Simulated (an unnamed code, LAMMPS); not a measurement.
# Glassy 32SiO2-46B2O3-11MgO-11CaO (mol %) (137 atoms) in motion, part 2 of 2

Aim: follow glassy 32SiO2-46B2O3-11MgO-11CaO (mol %) (137 atoms) for a short time with forces from DFT, then look at structure and electrons in the last frame.

unnamed code; Kohn-Sham DFT, revPBE, PAW (set soft_2), plane waves.

The cell: 12 Si, 34 B, 4 Mg, 4 Ca and 83 O. The quench rate of 300 K/ps is many orders above laboratory rates. The network of bonds at the start is that of the classical potential that made the cell. Only the Γ point is sampled, in a cell whose shortest periodic width is 12 Å.

So far, density (g/cm³): step 5 (local order late in the run) 2.49.

**6. Single point at the last frame**

The last frame is solved again with fuller output, to read the electronic structure of a thermally displaced geometry.

input.yaml

```yaml
crystal:
  lattice:
    - [11.51485, 0.0, 0.0]
    - [0.0, 11.51485, 0.0]
    - [0.0, 0.0, 11.51485]
  atoms:
    - { symbol: Si, position: [0.08443, 0.72965, 0.70853] }
    - { symbol: Si, position: [0.52977, 0.88185, 0.86227] }
    - { symbol: Si, position: [0.5489, 0.30385, 0.81692] }
    - { symbol: Si, position: [0.24678, 0.35162, 0.30683] }
    - { symbol: Si, position: [0.65437, 0.81531, 0.44046] }
    - { symbol: Si, position: [0.44789, 0.6883, 0.00375] }
    - { symbol: Si, position: [0.00257, 0.36026, 0.60982] }
    - { symbol: Si, position: [0.7557, 0.22257, 0.91601] }
    - { symbol: Si, position: [0.69608, 0.63395, 0.28086] }
    - { symbol: Si, position: [0.32673, 0.07342, 0.07185] }
    - { symbol: Si, position: [0.39766, 0.90507, 0.44861] }
    - { symbol: Si, position: [0.3261, 0.57482, 0.42401] }
    - { symbol: B, position: [0.68172, 0.8609, 0.67714] }
    - { symbol: B, position: [0.99654, 0.22304, 0.915] }
    - { symbol: B, position: [0.80502, 0.40981, 0.24375] }
    - { symbol: B, position: [0.45941, 0.63529, 0.22337] }
    - { symbol: B, position: [0.51182, 0.4803, 0.97494] }
    - { symbol: B, position: [0.87267, 0.7247, 0.12822] }
    - { symbol: B, position: [0.66561, 0.32903, 0.0882] }
    - { symbol: B, position: [0.51597, 0.09495, 0.94613] }
    - { symbol: B, position: [0.31906, 0.69084, 0.80911] }
    - { symbol: B, position: [0.14921, 0.91477, 0.99623] }
    - { symbol: B, position: [0.89257, 0.8323, 0.76138] }
    - { symbol: B, position: [0.22461, 0.29246, 0.71411] }
    - { symbol: B, position: [0.9086, 0.00648, 0.42593] }
    - { symbol: B, position: [0.10517, 0.7536, 0.16177] }
    - { symbol: B, position: [0.97768, 0.00236, 0.88725] }
    - { symbol: B, position: [0.20532, 0.77076, 0.37342] }
    - { symbol: B, position: [0.85301, 0.18993, 0.54813] }
    - { symbol: B, position: [0.45442, 0.60944, 0.64907] }
    - { symbol: B, position: [0.02017, 0.31005, 0.23954] }
    - { symbol: B, position: [0.39966, 0.96342, 0.68434] }
    [... 99 atom lines left out ...]
    - { symbol: O, position: [0.15029, 0.63219, 0.11769] }
    - { symbol: O, position: [0.41301, 0.8869, 0.78825] }
    - { symbol: O, position: [0.52446, 0.81143, 0.98848] }
    - { symbol: O, position: [0.32588, 0.70864, 0.92808] }
    - { symbol: O, position: [0.91923, 0.95027, 0.78502] }
    - { symbol: O, position: [0.97342, 0.74976, 0.79615] }
kpoints:
  mp_grid: { grid: [1, 1, 1] }
hamiltonian:
  xc: revpbe
scf:
  occupations: { method: fixed }
output:
  forces: true
  stress: true
  populations: true
  dos:
    method: { smearing: { sigma: 0.15 } }
    de: 0.1
    projected: { site_lists: { B: [B], Ca: [Ca], Mg: [Mg], O: [O], Si: [Si] } }
  eigenvalues: true
  write_density: true
  write_potential: true
  volumetric_format: npy
```

On the command line:

```
$ dft run input.yaml --threads 4 --pin off --max-ram 8192MiB --backend cpu --events-out ev --progress --plain --runs-dir out
```

The job ended after 32 s (4 threads of Arm Neoverse V2, shared host; peak memory 2.3 GiB).

Numbers from this run:

```
free energy                                      : -75296.1284 eV
free energy per atom                             : -549.6068 eV/atom
SCF cycles                                       : 10
pressure                                         : 2.594 GPa
r.m.s. force component                           : 0.9856 eV/Å
longest force                                    : 3.9 eV/Å
Fermi energy                                     : 4.009 eV
gap (highest filled to lowest empty level) : 4.4 eV
spilling of the projection                       : 0.01038
```

Neighbours are counted within 1.83 Å (O-B), 2.08 Å (O-Si), 2.98 Å (O-Ca), 2.73 Å (O-Mg), the cutoffs taken from the dynamics.

Length of the force by element and coordination:

| element | coordination | atoms | mean length of the force (eV/Å) | spread | least | most |
| --- | --- | --- | --- | --- | --- | --- |
| B | all | 34 | 1.86 | 0.853 | 0.396 | 3.90 |
| B | 3 | 24 | 2.10 | 0.830 | 0.396 | 3.90 |
| B | 4 | 10 | 1.29 | 0.602 | 0.568 | 2.44 |
| Ca | all | 4 | 0.879 | 0.572 | 0.091 | 1.64 |
| Ca | 4 | 1 | 0.091 | 0 | 0.091 | 0.091 |
| Ca | 6 | 1 | 0.664 | 0 | 0.664 | 0.664 |
| Ca | 7 | 1 | 1.64 | 0 | 1.64 | 1.64 |
| Ca | 8 | 1 | 1.12 | 0 | 1.12 | 1.12 |
| Mg | all | 4 | 1.08 | 0.284 | 0.740 | 1.48 |
| Mg | 5 | 1 | 1.48 | 0 | 1.48 | 1.48 |
| Mg | 6 | 1 | 0.740 | 0 | 0.740 | 0.740 |
| Mg | 7 | 2 | 1.06 | 0.153 | 0.904 | 1.21 |
| O | all | 83 | 1.34 | 0.631 | 0.213 | 3.10 |
| O | 2 | 44 | 1.36 | 0.630 | 0.390 | 3.10 |
| O | 3 | 34 | 1.34 | 0.638 | 0.213 | 2.91 |
| O | 4 | 5 | 1.07 | 0.525 | 0.361 | 1.94 |
| Si | all | 12 | 2.17 | 0.916 | 0.975 | 3.73 |

Löwdin charges by element and coordination (they lack the spilled electrons, 0.055 e an atom on average):

| element | coordination | atoms | mean charge (e) | spread | least | most |
| --- | --- | --- | --- | --- | --- | --- |
| B | all | 34 | 0.628 | 0.0464 | 0.517 | 0.701 |
| B | 3 | 24 | 0.646 | 0.0394 | 0.544 | 0.701 |
| B | 4 | 10 | 0.584 | 0.0306 | 0.517 | 0.616 |
| Ca | all | 4 | 1.80 | 0.0054 | 1.79 | 1.81 |
| Ca | 4 | 1 | 1.80 | 0 | 1.80 | 1.80 |
| Ca | 6 | 1 | 1.79 | 0 | 1.79 | 1.79 |
| Ca | 7 | 1 | 1.80 | 0 | 1.80 | 1.80 |
| Ca | 8 | 1 | 1.81 | 0 | 1.81 | 1.81 |
| Mg | all | 4 | 1.67 | 0.013 | 1.66 | 1.69 |
| Mg | 5 | 1 | 1.67 | 0 | 1.67 | 1.67 |
| Mg | 6 | 1 | 1.69 | 0 | 1.69 | 1.69 |
| Mg | 7 | 2 | 1.67 | 0.0087 | 1.66 | 1.67 |
| O | all | 83 | -0.587 | 0.140 | -0.968 | -0.349 |
| O | 2 | 44 | -0.543 | 0.126 | -0.944 | -0.349 |
| O | 3 | 34 | -0.631 | 0.140 | -0.968 | -0.423 |
| O | 4 | 5 | -0.676 | 0.115 | -0.851 | -0.536 |
| Si | all | 12 | 1.75 | 0.0225 | 1.69 | 1.78 |

Density of states as counts of states in windows of 1 eV (from the Fermi level), total and the larger projections:

| from (eV) | to (eV) | total | O p | B p |
| --- | --- | --- | --- | --- |
| -10 | -9 | 21.9 | 15.3 | 1.4 |
| -9 | -8 | 27.6 | 19.1 | 3.1 |
| -8 | -7 | 34.1 | 23.8 | 5.3 |
| -7 | -6 | 44.2 | 31.4 | 7.6 |
| -6 | -5 | 38.7 | 28.3 | 6.4 |
| -5 | -4 | 54.6 | 42.8 | 6.4 |
| -4 | -3 | 65.0 | 55.7 | 3.9 |
| -3 | -2 | 83.5 | 76.6 | 2.4 |
| -2 | -1 | 82.6 | 78.3 | 1.3 |
| -1 | 0 | 38.4 | 36.9 | 0.4 |
| 0 | 1 | 1.2 | 1.2 | 0.0 |
| 1 | 4 | 0.0 | 0.0 | 0.0 |
| 4 | 5 | 5.1 | 0.5 | 1.8 |

With fixed occupations the program's Fermi level is the highest filled level; weight inside the gap is the broadening of levels at its edges.

Between -26 and -10 eV lie 196 more states.

The stored curve holds about 688 of the 728 electrons; the rest, give or take the few that broadening carries across the Fermi level, lie in deeper levels below its range.

The levels nearest the highest filled one (over half full), pooled over k-points and spins:

| level less the highest filled one (eV) | occupation |
| --- | --- |
| -0.530 | 2 |
| -0.404 | 2 |
| -0.305 | 2 |
| -0.235 | 2 |
| -0.177 | 2 |
| 0 | 2 |
| 4.40 | 0 |
| 4.45 | 0 |
| 5.05 | 0 |
| 5.10 | 0 |
| 5.14 | 0 |
| 5.28 | 0 |

Valence density in the bc plane at fractional x = 0.003, with atoms of Si and B and Mg and Ca and O within 0.2 Å of it. It is the smooth field of the valence electrons, not physical close to the nuclei.

Values in units of 1e0 e/Å³, 13 rows by 16 columns, each cell a mean:
```
0.3 0.2 0.3 0.4 0.5 0.1 0.0 0.3 2.9 2.1 0.2 0.0 0.0 0.0 0.1 0.3
0.6 2.0 3.3 0.8 0.3 0.1 0.0 0.1 0.3 0.2 0.1 0.3 0.4 0.1 0.1 0.6
0.3 1.7 2.8 0.3 0.0 0.1 0.1 0.1 0.0 0.0 0.1 2.0 3.0 0.3 0.2 0.4
1.5 3.0 0.2 0.0 0.1 0.2 0.5 0.2 0.0 0.1 0.2 0.6 0.8 0.2 0.1 0.2
3.2 6.4 0.2 0.5 0.5 0.2 0.3 0.2 0.2 0.9 0.9 0.2 0.1 0.2 0.1 0.1
0.2 0.1 0.4 3.9 2.8 0.4 0.7 1.7 0.7 0.9 0.7 0.1 0.0 0.1 0.5 0.8
0.2 0.0 0.1 0.8 0.6 0.2 0.9 4.4 1.5 0.6 0.7 0.2 0.1 0.1 0.7 1.1
0.2 0.0 0.0 0.0 0.0 0.0 0.1 0.3 0.3 0.4 0.6 0.2 0.1 0.1 0.1 0.2
0.6 0.1 0.1 0.1 0.1 0.1 0.1 0.2 2.8 3.5 0.4 0.1 0.1 0.1 0.2 0.9
0.3 0.1 1.2 2.4 0.8 0.5 0.4 0.2 1.8 2.1 0.4 1.7 1.2 0.1 0.1 0.5
0.0 0.1 1.7 3.3 0.8 0.3 0.2 0.1 0.0 0.1 0.3 2.8 2.0 0.2 0.0 0.0
0.0 0.0 0.1 0.1 0.1 0.0 0.0 0.0 0.0 0.0 0.1 0.2 0.2 0.1 0.1 0.0
0.1 0.0 0.0 0.1 0.1 0.0 0.0 0.1 0.8 0.6 0.1 0.0 0.0 0.1 0.1 0.1
```
Columns run along b (11.5 Å), rows up along c (11.5 Å). Atoms in or near the plane, at fractional coordinates: Si at (0.36, 0.61), B at (0.22, 0.92), B at (0.31, 0.24), B at (0.60, 0.53), Mg at (0.06, 0.67), Ca at (0.56, 0.31), O at (0.19, 0.21), O at (0.13, 0.84), O at (0.47, 0.51).

Electrostatic potential energy in the bc plane at fractional x = 0.003, with atoms of Si and B and Mg and Ca and O within 0.2 Å of it. With pseudopotentials it is smooth inside the atoms' cores, unlike the true potential.

Ten even steps from '_' (-44 eV) to '@' (11 eV), each cell a mean:
```
%%%%@@@@@@%%**++**%%@@@@@@@@@@@@==..::**@@@@@@@@@@@@@@@@@@@@@@%%
--**%%@@%%**____..##@@@@@@@@@@@@##==++%%@@@@@@@@@@@@@@@@@@@@%%++
__--**++--==::__--##@@@@@@@@@@@@@@@@@@@@@@@@@@@@@@@@@@@@@@@@**..
--**++..__..**####%%@@@@@@@@@@@@@@@@@@@@@@@@@@##**%%@@@@@@@@%%++
%%%%##==::++%%@@@@@@@@@@@@@@@@@@@@@@@@@@@@@@##::..==@@@@@@@@@@%%
%%%%%%%%%%@@@@@@@@@@@@@@@@@@@@@@@@@@@@@@@@@@##==--**@@@@@@@@@@@@
##==--++##@@@@@@@@@@@@%%%%@@@@@@@@@@@@@@@@%%######%%@@@@@@@@@@%%
++____..**%%@@@@@@%%**==++##%%@@@@@@@@@@%%%%%%####%%@@@@@@@@@@%%
**::..--##%%@@%%%%**..____--##@@@@@@%%****%%%%%%%%@@@@@@@@@@@@%%
%%####%%%%%%++::--==..____::##%%@@%%##++**%%@@@@@@@@@@@@@@@@@@%%
@@@@@@@@@@%%--__..++++::--++====##**::__::##@@@@@@@@@@@@%%##**%%
@@@@@@@@@@@@%%****%%%%%%%%++..__--++..__::##@@@@@@@@@@@@%%**++##
@@@@@@@@@@@@@@@@@@@@@@@@@@%%==--**%%****##%%@@@@@@@@@@@@@@%%%%%%
@@@@@@@@@@@@@@@@@@@@@@@@@@@@@@%%%%%%%%%%%%%%@@@@@@@@@@@@@@@@@@@@
@@@@@@@@@@@@@@@@@@@@@@@@@@@@@@%%##****##%%@@@@@@%%%%%%%%@@@@@@@@
%%@@@@@@@@@@@@@@@@@@@@@@@@@@%%##==..__::**%%@@@@%%%%%%%%@@@@@@%%
##@@@@@@@@@@@@@@%%##**##%%@@%%##::____..++%%@@@@%%%%%%%%@@@@%%**
@@@@@@@@@@**==****..__==##%%%%%%++::::==##%%##++**%%@@@@@@@@@@@@
@@@@@@@@%%::__..==..__--##%%@@%%%%####%%%%%%--__::**@@@@@@@@@@@@
@@@@@@@@@@++--++%%##**##%%@@@@@@@@%%@@@@@@@@++::--##@@@@@@@@@@@@
@@@@@@@@@@@@@@@@@@@@@@@@@@@@@@@@@@@@@@@@@@@@@@%%%%@@@@@@@@@@@@@@
@@@@@@@@@@@@@@@@@@@@@@@@@@@@@@@@@@@@@@@@@@@@@@@@@@@@@@@@@@@@@@@@
@@@@@@@@@@@@@@@@@@@@@@@@@@@@@@@@@@@@@@@@@@@@@@@@@@@@@@@@@@@@@@@@
@@@@@@@@@@@@@@@@@@@@@@@@@@@@@@@@##++**%%@@@@@@@@@@@@@@@@@@@@@@@@
```
Columns run along b (11.5 Å; values clipped at the 3rd and 97th percentile), rows up along c (11.5 Å). Atoms in or near the plane, at fractional coordinates: Si at (0.36, 0.61), B at (0.22, 0.92), B at (0.31, 0.24), B at (0.60, 0.53), Mg at (0.06, 0.67), Ca at (0.56, 0.31), O at (0.19, 0.21), O at (0.13, 0.84), O at (0.47, 0.51).

Mean Löwdin charges: B +0.63, Ca +1.80, Mg +1.67, O -0.59, Si +1.75 e (they miss 1.0 % of the electrons, so they add up to more than the cell's charge). The largest share in the top eV of filled states is O p (97 % of the projected weight), and in the lowest eV of empty states B p (45 % of the projected weight).

The surroundings of O65, which has 4 bonded neighbours where the commonest count for O is 2, nearest first, numbered as they follow in the input and with coordinates relative to it.

| atom | x | y | z | distance (Å) | bonds | Löwdin charge (e) | Fx | Fy | Fz (eV/Å) |
| --- | --- | --- | --- | --- | --- | --- | --- | --- | --- |
| O65 | 0.00 | 0.00 | 0.00 | 0.00 | 4 | -0.57 | -0.27 | -0.11 | -1.24 |
| B44 | -0.38 | 0.88 | 1.07 | 1.44 | 4 | 0.52 | 0.90 | -0.39 | 1.16 |
| B28 | 1.12 | -0.73 | -0.70 | 1.51 | 4 | 0.56 | -1.51 | -1.08 | 0.96 |
| O97 | 0.93 | -0.43 | -2.08 | 2.32 | 3 | -0.56 | -0.55 | -1.14 | -1.24 |
| O69 | -0.10 | 0.23 | 2.41 | 2.43 | 3 | -0.69 | -0.26 | -0.61 | -0.04 |
| Mg47 | -2.21 | -0.35 | -0.94 | 2.43 | 7 | 1.66 | 0.18 | 0.47 | 0.75 |
| O75 | 2.42 | -0.44 | -0.24 | 2.47 | 2 | -0.63 | 0.80 | 0.04 | 0.35 |
| O63 | -1.83 | 1.31 | 1.03 | 2.48 | 4 | -0.54 | -0.52 | -0.71 | -0.43 |
| O70 | 0.27 | 2.16 | 1.20 | 2.48 | 3 | -0.97 | 0.49 | 0.95 | 0.40 |
| O124 | 0.99 | -2.35 | -0.44 | 2.59 | 3 | -0.75 | 0.65 | 1.31 | 0.06 |
| Ca53 | 0.35 | 1.67 | -1.99 | 2.62 | 8 | 1.81 | -0.59 | 0.92 | 0.23 |

The column of bonds counts only the pairs O-B within 1.83 Å, O-Si within 2.08 Å, O-Ca within 2.98 Å, O-Mg within 2.73 Å; other neighbours, such as metal atoms beside each other in a compound, aren't counted, and periodic images can show an atom twice.

**7. Outcome**

| Quantity | Value |
| --- | --- |
| mean temperature, second half | 526.6 K |
| temperature swing, second half | 22.85 K |
| slope of the conserved energy against time, by least squares | -0.4322 meV/atom/ps |
| free energy per atom | -549.6068 eV/atom |
| pressure | 2.594 GPa |
| r.m.s. force component | 0.9856 eV/Å |
| gap (highest filled to lowest empty level) | 4.4 eV |
| wall time of the 3 DFT runs | 29 min |

What this shows: Over the second half of 158 fs the temperature averages 527 K with swings of 23 K r.m.s. The conserved energy stays within 0.15 meV/atom, peak to peak. The mean temperature of 527 K lies well off the 400 K of the input, so the thermostat hasn't yet brought the run to equilibrium. The count of bonds goes from 213 in the first frame to 210 in the last, by one set of cutoffs: 8 pairs passed out of them and 5 came within. The run spans 0.16 ps, too short for its means to be equilibrium values. Counting bonds as in the table, 71 % of B atoms have 3, 50 % of Mg atoms have 7 and 53 % of O atoms have 2 bonded neighbours. 93 % of the oxygens bridge two formers (Si and B) and 7 % are non-bridging.

Between filled and empty levels lie 4.40 eV (at Γ alone); a semilocal functional tends to put such gaps too low. In a disordered cell it changes from sample to sample, and tail or defect levels can set it.

What to keep in mind: The starting topology of bonds comes from the classical model; in DFT 8 of its 213 bonded pairs passed out of the cutoffs and 5 came within them. The pressure of 2.6 GPa is that of one thermal frame at a volume set beforehand, without the kinetic term.

[Logs are printed without paths, hosts, clocks, repeated set-up lines and the standing remarks that a program may print on its own settings, such as how far it seeks lower states.]

[Hosts, paths, dates, database ids (printed as entryN), source tags and the programs' standing remarks are cut or masked in the printed files.]
